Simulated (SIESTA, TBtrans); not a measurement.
# Green-function transport: 1,2-ethanedithiolate between adatoms on two Pt(111) faces, 3 x 3 cell, first of a series, part 2 of 4

Aim: the trend of the conductance over a series that starts from 1,2-ethanedithiolate between adatoms on two Pt(111) faces, 3 x 3 cell. The current runs along the third cell vector; the first and last atoms are layers of the leads.

SIESTA 5.4.2 and TBtrans 5.4.2; PBEsol, numerical atomic orbitals (SZP), PseudoDojo norm-conserving files converted to PSML; Green functions with half-infinite leads (the session's first sound run).

So far. Step 2 (Bulk run of the lead): SIESTA lists orbital radii in bohr. The longest on the lead's atoms, 6.34 bohr, is 3.36 Å, so two such orbitals overlap up to 6.71 Å; the nearest atoms of layers two apart are 9.31 Å apart. The projectors of the pseudopotentials let the Hamiltonian reach a little farther than the overlap.

## (3) Self-consistent junction, 0 V, 82 atoms, case carbon atoms 2

This step: PBEsol, numerical atomic orbitals (SZP), PseudoDojo norm-conserving files converted to PSML; periodic run of the junction (SIESTA 5.4.2).

The junction runs as a periodic cell, and its Hamiltonian is saved for the transmission.

DEV.fdf reads:

```
SystemLabel DEV
NumberOfAtoms 82
NumberOfSpecies 4
%block ChemicalSpeciesLabel
  1 78 Pt
  2 16 S
  3 1 H
  4 6 C
%endblock ChemicalSpeciesLabel
LatticeConstant 1.0 Ang
%block LatticeVectors
  8.421642 0.000000 0.000000
  4.210821 7.293356 0.000000
  0.000000 0.000000 28.173396
%endblock LatticeVectors
AtomicCoordinatesFormat Ang
%block AtomicCoordinatesAndAtomicSpecies
  0.000000 0.000000 1.146040 1
  1.403607 2.431119 1.146040 1
  2.807214 4.862237 1.146040 1
  2.807214 0.000000 1.146040 1
  4.210821 2.431119 1.146040 1
  5.614428 4.862237 1.146040 1
  5.614428 0.000000 1.146040 1
  7.018035 2.431119 1.146040 1
  8.421642 4.862237 1.146040 1
  1.403607 0.810373 3.438121 1
  2.807214 3.241491 3.438121 1
  4.210821 5.672610 3.438121 1
  4.210821 0.810373 3.438121 1
  5.614428 3.241491 3.438121 1
  7.018035 5.672610 3.438121 1
  7.018035 0.810373 3.438121 1
  8.421642 3.241491 3.438121 1
  9.825249 5.672610 3.438121 1
  2.807214 1.620746 5.730201 1
  4.210821 4.051864 5.730201 1
  5.614428 6.482983 5.730201 1
  5.614428 1.620746 5.730201 1
  7.018035 4.051864 5.730201 1
  8.421642 6.482983 5.730201 1
  8.421642 1.620746 5.730201 1
  9.825249 4.051864 5.730201 1
  11.228856 6.482983 5.730201 1
  4.210821 2.431119 7.793074 1
  4.530559 3.471820 9.875658 2
  5.602264 1.924270 11.358247 3
  3.139176 1.380566 11.441930 3
  4.853993 2.711637 11.497188 4
  3.567646 2.150608 12.092047 4
  5.282461 3.481681 12.147304 3
  2.819376 2.937975 12.230989 3
  3.891080 1.390421 13.713575 2
  4.210821 2.431119 15.796161 1
  1.403607 0.810373 17.859033 1
  2.807214 3.241491 17.859033 1
  4.210821 5.672610 17.859033 1
  4.210821 0.810373 17.859033 1
  5.614428 3.241491 17.859033 1
  7.018035 5.672610 17.859033 1
  7.018035 0.810373 17.859033 1
  8.421642 3.241491 17.859033 1
  9.825249 5.672610 17.859033 1
  2.807214 1.620746 20.151114 1
  4.210821 4.051864 20.151114 1
  5.614428 6.482983 20.151114 1
  5.614428 1.620746 20.151114 1
  7.018035 4.051864 20.151114 1
  8.421642 6.482983 20.151114 1
  8.421642 1.620746 20.151114 1
  9.825249 4.051864 20.151114 1
  11.228856 6.482983 20.151114 1
  0.000000 0.000000 22.443194 1
  1.403607 2.431119 22.443194 1
  2.807214 4.862237 22.443194 1
  2.807214 0.000000 22.443194 1
  4.210821 2.431119 22.443194 1
  5.614428 4.862237 22.443194 1
  5.614428 0.000000 22.443194 1
  7.018035 2.431119 22.443194 1
  8.421642 4.862237 22.443194 1
  1.403607 0.810373 24.735275 1
  2.807214 3.241491 24.735275 1
  4.210821 5.672610 24.735275 1
  4.210821 0.810373 24.735275 1
  5.614428 3.241491 24.735275 1
  7.018035 5.672610 24.735275 1
  7.018035 0.810373 24.735275 1
  8.421642 3.241491 24.735275 1
  9.825249 5.672610 24.735275 1
  2.807214 1.620746 27.027355 1
  4.210821 4.051864 27.027355 1
  5.614428 6.482983 27.027355 1
  5.614428 1.620746 27.027355 1
  7.018035 4.051864 27.027355 1
  8.421642 6.482983 27.027355 1
  8.421642 1.620746 27.027355 1
  9.825249 4.051864 27.027355 1
  11.228856 6.482983 27.027355 1
%endblock AtomicCoordinatesAndAtomicSpecies
XC.Functional GGA
XC.Authors PBEsol
PAO.BasisSize SZP
PAO.EnergyShift 0.01 Ry
PAO.SplitNorm 0.15
Mesh.Cutoff 300 Ry
ElectronicTemperature 300 K
Spin non-polarized
MaxSCFIterations 200
SCF.MustConverge true
SCF.DM.Tolerance 0.0001
SCF.H.Tolerance 0.001 eV
SCF.Mixer.Method Pulay
SCF.Mixer.Weight 0.05
SCF.Mixer.History 10
WriteMullikenPop 1
%block kgrid.MonkhorstPack
  4 0 0 0.0
  0 4 0 0.0
  0 0 2 0.0
%endblock kgrid.MonkhorstPack
%block TS.Elecs
  Left
  Right
%endblock TS.Elecs
%block TS.Elec.Left
  HS ELEC.TSHS
  chemical-potential Left
  semi-inf-direction -A3
  electrode-position 1
  bulk false
  Eta 0.0001 eV
  Out-of-core true
  tbt.Out-of-core false
%endblock TS.Elec.Left
%block TS.Elec.Right
  HS ELEC.TSHS
  chemical-potential Right
  semi-inf-direction +A3
  electrode-position end -1
  bulk false
  Eta 0.0001 eV
  Out-of-core true
  tbt.Out-of-core false
%endblock TS.Elec.Right
%block TS.ChemPots
  Left
  Right
%endblock TS.ChemPots
%block TS.ChemPot.Left
  mu V/2
  contour.eq
    begin
      C-Left
      T-Left
    end
%endblock TS.ChemPot.Left
%block TS.Contour.C-Left
  part circle
  from -120.0 eV + V/2 to -10 kT + V/2
  points 40
  method g-legendre
%endblock TS.Contour.C-Left
%block TS.Contour.T-Left
  part tail
  from prev to inf
  points 10
  method g-fermi
%endblock TS.Contour.T-Left
%block TS.ChemPot.Right
  mu -V/2
  contour.eq
    begin
      C-Right
      T-Right
    end
%endblock TS.ChemPot.Right
%block TS.Contour.C-Right
  part circle
  from -120.0 eV - V/2 to -10 kT - V/2
  points 40
  method g-legendre
%endblock TS.Contour.C-Right
%block TS.Contour.T-Right
  part tail
  from prev to inf
  points 10
  method g-fermi
%endblock TS.Contour.T-Right
TS.Elecs.Neglect.Principal true
TS.Contours.Eq.Pole 2.5 eV
%block TS.Contours.nEq
  neq
%endblock TS.Contours.nEq
%block TS.Contour.nEq.neq
  part line
  from -|V|/2 - 5 kT to |V|/2 + 5 kT
  delta 0.02 eV
  method mid-rule
%endblock TS.Contour.nEq.neq
SaveElectrostaticPotential true
DM.UseSaveDM true
SolutionMethod diagon
TS.HS.Save true
```

Run with:

```bash
$ OMP_NUM_THREADS=1 mpirun -n 4 siesta DEV.fdf > s0.scf0.out
```

What it wrote:

```text
[set-up: chosen lines alone; mixer, timer, moment and ruler lines and repeats of a warning are left out throughout]
                           *  WELCOME TO SIESTA  *
reinit: Reading from file DEV.fdf
reinit: System Label: DEV
Semicore shell(s) with  8 electrons included in the valence for Pt
# WARNING: This information might be incomplete!
siesta: System type = bulk
initatomlists: Number of atoms, orbitals, and projectors:     82  1014  2440
redata: Spin configuration                          = none
redata: Mesh Cutoff                                 =   300.0000 Ry
redata: Max. number of SCF Iter                     =      200
Total number of electrons:  1356.000000
siesta: k-grid: Number of k-points = 23
Attempting to read DM from file... Failed...
InitMesh: MESH = 80 x 80 x 300 = 1920000
InitMesh: Mesh cutoff (required, used) =   300.000   313.376 Ry
[...]
iscf     Eharris(eV)        E_KS(eV)     FreeEng(eV)     dDmax    Ef(eV) dHmax(eV)
   scf:    1  -261279.027237  -262913.158815  -262913.427899  1.039085  0.245018 84.296106
   scf:    2  -230119.658586  -254070.416237  -254070.512903  1.519221 -0.670424275.497626
   scf:    3  -261197.442529  -263531.278681  -263531.576952  1.438933 -0.590457 43.789536
   scf:    4  -263634.628724  -263681.024767  -263681.317925  0.175832 -1.287306 12.187337
   scf:    5  -263563.806915  -263679.459933  -263679.772890  0.405691 -1.915177 20.769109
   scf:    6  -263684.019374  -263689.310145  -263689.628619  0.066899 -1.942584 20.198306
   scf:    7  -263670.192168  -263720.355485  -263720.667172  0.269129 -2.107354 11.549838
   scf:    8  -263700.056436  -263719.939353  -263720.231805  0.231465 -2.665010 14.372636
   scf:    9  -263718.084352  -263727.268063  -263727.576688  0.453284 -2.776382 10.212296
   scf:   10  -263760.091904  -263755.963235  -263756.310616  0.291044 -3.284722  7.343210
   scf:   11  -263755.102180  -263756.368722  -263756.712365  0.061619 -3.293600  5.014428
   scf:   12  -263743.368081  -263752.649474  -263752.984860  0.106134 -3.274424  7.155355
   scf:   13  -263759.453385  -263759.019587  -263759.361644  0.043434 -3.301395  1.815294
   scf:   14  -263759.217536  -263759.220556  -263759.564791  0.056600 -3.314664  0.243882
   scf:   15  -263759.330606  -263759.288168  -263759.632123  0.007561 -3.309091  0.411789
   scf:   16  -263759.337965  -263759.323758  -263759.668079  0.021884 -3.311002  0.257626
   scf:   17  -263759.279920  -263759.315957  -263759.660514  0.008731 -3.309537  0.438062
   scf:   18  -263759.333128  -263759.332382  -263759.676759  0.003271 -3.304591  0.136679
   scf:   19  -263759.334383  -263759.333969  -263759.678290  0.003038 -3.305090  0.035221
   scf:   20  -263759.334449  -263759.334291  -263759.678685  0.001120 -3.304259  0.058171
   scf:   21  -263759.334586  -263759.334477  -263759.679025  0.000576 -3.303522  0.028710
   scf:   22  -263759.334610  -263759.334574  -263759.679330  0.000463 -3.302793  0.034263
   scf:   23  -263759.334515  -263759.334574  -263759.679690  0.000853 -3.301682  0.012860
   scf:   24  -263759.334370  -263759.334477  -263759.679774  0.000475 -3.301077  0.005724
   scf:   25  -263759.334424  -263759.334452  -263759.679790  0.000098 -3.300973  0.003873
   scf:   26  -263759.334322  -263759.334388  -263759.679812  0.000207 -3.300644  0.003583
   scf:   27  -263759.334431  -263759.334413  -263759.679812  0.000106 -3.300732  0.005910
   scf:   28  -263759.334284  -263759.334351  -263759.679822  0.000164 -3.300433  0.002604
   scf:   29  -263759.334348  -263759.334350  -263759.679822  0.000015 -3.300429  0.003086
   scf:   30  -263759.334342  -263759.334346  -263759.679823  0.000026 -3.300402  0.001162
   scf:   31  -263759.334335  -263759.334341  -263759.679824  0.000019 -3.300411  0.001416
   scf:   32  -263759.334332  -263759.334336  -263759.679824  0.000021 -3.300442  0.001161
   scf:   33  -263759.334329  -263759.334333  -263759.679824  0.000029 -3.300492  0.000676
SCF Convergence by DM+H criterion
max |DM_out - DM_in|         :     0.0000287818
max |H_out - H_in|      (eV) :     0.0006756278
SCF cycle converged after 33 iterations
[...]
siesta: E_KS(eV) =          -263759.3343
[...]
Max    2.682370    constrained
[...]
siesta: Final energy (eV):
siesta:  Band Struct. =  -44981.125057
siesta:       Kinetic =   75117.283674
siesta:       Hartree =  651357.152830
siesta:         Edftu =       0.000000
siesta:       Eso     =       0.000000
siesta:    Ext. field =       0.000000
siesta:         Exch. =  -44644.024503
siesta:         Corr. =   -3145.168578
siesta:     Bulk bias =       0.000000
siesta:   Exch.-corr. =  -47789.193081
siesta:  Ion-electron =-1388327.062254
siesta:       Ion-ion =  445882.484498
siesta:       Ekinion =       0.000000
siesta: D3 dispersion =       0.000000
siesta:         Total = -263759.334333
siesta:         Fermi =      -3.300492
[...]
WARNING: BASIS_ENTHALPY and BASIS_HARRIS_ENTHALPY files are deprecated. They will be removed in future releases.
[...]
dhscf: Vacuum level (max, mean) =    2.019312    1.793377 eV
[...]
Job completed
Job completed
```

It took 18 min on 4 MPI ranks of Arm Neoverse V1, shared host; peak memory 1.5 GiB.

Numbers from this step:

```yaml
free_energy: -263759.6798 eV
fermi_energy: -3.300 eV
orbitals: 1014
```

This run is periodic; the leads' self-energies come in only at the next step. The largest force on an atom between the electrode layers is 2.8 eV/Å, so this geometry lies well off its minimum at this level.

## (4) T(E) at 0 V, 82 atoms, case carbon atoms 2

This step: PBEsol, numerical atomic orbitals (SZP), PseudoDojo norm-conserving files converted to PSML; Hamiltonian of the periodic cell between leads' self-energies (TBtrans 5.4.2).

With the Hamiltonian fixed, the transmission follows on an energy grid along the real axis; no further self-consistency is needed.

TBT.fdf reads:

```
TS.Voltage 0 eV
TBT.HS DEV.TSHS
%block TBT.k
  4 0 0 0.0
  0 4 0 0.0
  0 0 1 0.0
%endblock TBT.k
%block TBT.Contour.line
  from -1.02 eV to 1.02 eV
  delta 0.04 eV
  method mid-rule
%endblock TBT.Contour.line
TBT.T.Bulk true
TBT.DOS.Gf true
TBT.T.Eig 3
TBT.Elecs.Eta 0.0001 eV
%include DEV.fdf
```

Run with:

```bash
$ OMP_NUM_THREADS=1 mpirun -n 4 tbtrans TBT.fdf > s0.tbt0.out
```

What it wrote:

```text
[set-up: chosen lines alone; mixer, timer, moment and ruler lines and repeats of a warning are left out throughout]
                           *  WELCOME TO TBtrans  *
reinit: Reading from file TBT.fdf
reinit: System Label: DEV
tbt: Number of transport k-points = 10
tbt: Electronic temperature (reference)             =  300.0000 K
tbt: No applied bias
tbt:           >> Electrodes <<
tbt: >> Left
tbt:   Chemical shift                               =    0.000000 eV
tbt:   Electronic temperature                       =  300.000000 K
tbt:   Electrode self-energy imaginary Eta          =  0.1000E-03 eV
tbt: >> Right
tbt:   Chemical shift                               =    0.000000 eV
tbt:   Electronic temperature                       =  300.000000 K
tbt:   Electrode self-energy imaginary Eta          =  0.1000E-03 eV
ts:              >> TBtrans contour <<
 Left principal cell is perfect!
 Right principal cell is perfect!
Region (28): [A]-device
  [ 28 -- 55 ]
  [ 1 -- 27 ]
  [ 28 -- 35 ]
  [ 56 -- 82 ]
  [ 37 -- 55 ]
Region (3): [TRI] device region
tbt: [memory] sum of electrode and sparse: 32.763 MB
tbt: Estimated file size of DEV.TBT.nc: 1.996 MB
[...]
Currents (ensure entire Fermi function window):
Left -> Right, V [V] / I [A]:  0.00000     V /  0.00000     A
Left -> Right, V [V] / P [W]:  0.00000     V /  0.00000     W
```

It took 9.5 min on 4 MPI ranks; peak memory 0.43 GiB.

This step gave:

| Quantity | Value |
| --- | --- |
| transmission at the Fermi level | 0.1658 |
| open channels of the lead | 16.23 |
| conductance | 0.1701 G₀ |

One spin. Table of transmission by energy, zero at the Fermi level:

```csv
energy (eV),transmission
-1.000,1.06
-0.920,0.814
-0.880,0.747
-0.800,0.615
-0.720,0.790
-0.640,0.608
-0.600,0.539
-0.520,0.424
-0.440,0.413
-0.360,0.414
-0.320,0.371
-0.240,0.271
-0.160,0.201
-0.120,0.184
-0.040,0.169
0.000,0.166
0.040,0.173
0.120,0.161
0.160,0.165
0.240,0.211
0.320,0.181
0.360,0.120
0.440,0.0466
0.520,0.0377
0.600,0.0594
0.640,0.0592
0.720,0.0139
0.800,0.00991
0.880,0.00833
0.920,0.00772
1.000,0.00675
```

At the mean Fermi level; k in fractions of b1, b2. Transmission by k:

```
   k1         k2  weight        t
-0.25  -6.09e-18   0.125  0.09532
    0          0  0.0625   0.1376
  0.5   1.22e-17  0.0625   0.1002
-0.25       0.25   0.125   0.2536
    0       0.25   0.125   0.1997
 0.25       0.25   0.125   0.1215
  0.5       0.25   0.125   0.1338
-0.25        0.5   0.125   0.1738
    0        0.5  0.0625   0.2797
  0.5        0.5  0.0625   0.1802
```

One spin. Open channels of the lead against energy, zero at the Fermi level:

energy (eV), open channels of the lead and a bar from the least value:
```
   -1.000       16.9 ##########################
   -0.920       15.7 ########################
   -0.800       14.6 #####################
   -0.720       13.9 ###################
   -0.600       14.6 #####################
   -0.520       13.9 ###################
   -0.440       16.9 ##########################
   -0.320       17.2 ###########################
   -0.240       17.6 ############################
   -0.160       18.5 ##############################
   -0.040       16.6 ##########################
    0.000       16.2 #########################
    0.040       13.3 ##################
    0.160       11.4 #############
    0.240        9.2 ########
    0.320        7.3 ####
    0.440        6.9 ###
    0.520        7.7 ####
    0.600        6.9 ###
    0.720        6.2 #
    0.800        5.8 
    0.920        5.8 
    1.000        5.8
```

Eigenchannel transmission against energy, zero at the Fermi level:

```csv
energy (eV),channel 1,channel 2,channel 3
-1.000,0.862,0.186,0.0106
-0.960,0.791,0.167,0.0101
-0.880,0.614,0.125,0.00786
-0.840,0.543,0.105,0.00858
-0.800,0.516,0.0876,0.0114
-0.720,0.682,0.0925,0.0157
-0.680,0.630,0.0788,0.0181
-0.640,0.525,0.0632,0.0197
-0.560,0.421,0.0485,0.0183
-0.520,0.368,0.0412,0.0147
-0.440,0.346,0.0499,0.0172
-0.400,0.326,0.0578,0.0153
-0.360,0.330,0.0724,0.0119
-0.280,0.228,0.0819,0.00974
-0.240,0.181,0.0812,0.00907
-0.200,0.153,0.0738,0.00815
-0.120,0.128,0.0495,0.00691
-0.080,0.122,0.0568,0.00632
-0.040,0.116,0.0447,0.00772
0.000,0.114,0.0434,0.00804
0.040,0.121,0.0441,0.00799
0.080,0.125,0.0346,0.00782
0.120,0.123,0.0303,0.00704
0.200,0.142,0.0232,0.00634
0.240,0.184,0.0215,0.00588
0.280,0.192,0.0178,0.00484
0.360,0.104,0.0127,0.00324
0.400,0.0738,0.0113,0.00266
0.440,0.0357,0.00930,0.00155
0.520,0.0286,0.00771,0.00140
0.560,0.0355,0.00651,0.00129
0.640,0.0532,0.00513,8.3e-4
0.680,0.0206,0.00442,7.6e-4
0.720,0.00921,0.00405,6.1e-4
0.800,0.00612,0.00338,4.1e-4
0.840,0.00553,0.00314,3.7e-4
0.880,0.00508,0.00291,3.4e-4
0.960,0.00439,0.00251,2.9e-4
1.000,0.00413,0.00234,2.8e-4
```

The conductance is 0.170 G0. The largest eigenchannels at the Fermi level pass 0.11, 0.043 and 0.0080 (means over the transverse mesh). By hand: With G0 = 2e²/h = 77.48 µS, G = 0.170 × 77.48 µS = 13.2 µS, a resistance of 75.9 kΩ a cell.

[end of part 2 of 4]

[Logs are printed without paths, hosts, clocks, repeated set-up lines and the standing remarks that a program may print on its own settings, such as how far it seeks lower states.]

[Hosts, paths, dates, database ids (printed as entryN), source tags and the programs' standing remarks are cut or masked in the printed files.]

[The hand estimate by Mott's formula is printed only where it lies within 25 % of the full integral.]
